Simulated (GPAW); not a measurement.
**Screening of a field by Sc2COS MXene monolayer**

The cell holds 5 atoms: 1 S, 2 Sc, 1 C and 1 O. Its edges and angles: a = 3.309 Å, b = 3.309 Å, c = 21.285 Å, α = 90.0°, β = 90.0°, γ = 120.0°. Vacuum lies along c.

* method: GPAW, PAW setups; slab in vacuum (and 2 further levels or steps)
* program: GPAW 26.7.0
* settings of one run: mode pw, cutoff 500 eV, PBE, k mesh (12, 12), fermi-dirac smearing, smearing width 0.05 eV, nbands 160, dipole on, probe 5.8 Å, vac 8 Å
* cost: 9 runs, 64 min in all on 1 thread of Arm Neoverse V1, shared host (the runs of this entry)
* notes: The relaxation of atoms and cell ran in a fully periodic cell without the dipole layer, so the atoms of this polar layer felt a small spurious field. The layer’s cell and atoms come from the relaxation; spin-orbit coupling and temperature are left out.
* work function, upper and lower face: 6.163 and 6.622 eV
* dipole along the normal: 0.0233 e Å
* induced dipole per field: 0.353 e Å per V/Å
* out-of-plane polarisability per area, α/(ε0 A): 6.74 Å

The field induces 0.353 e Å per V/Å, a polarisable thickness α/(ε0 A) of 6.74 Å beside 5.29 Å between the outermost nuclei. A perfect conductor would give the distance between its two image planes; a dielectric of thickness t gives t(1 - 1/ε). The two faces differ by 0.46 eV, the step that the slab's dipole makes (e p/(ε0 A) gives 0.44 eV), so the dipole layer is needed.

[Hosts, paths, dates, database ids (printed as entryN), source tags and the programs' standing remarks are cut or masked in the printed files.]
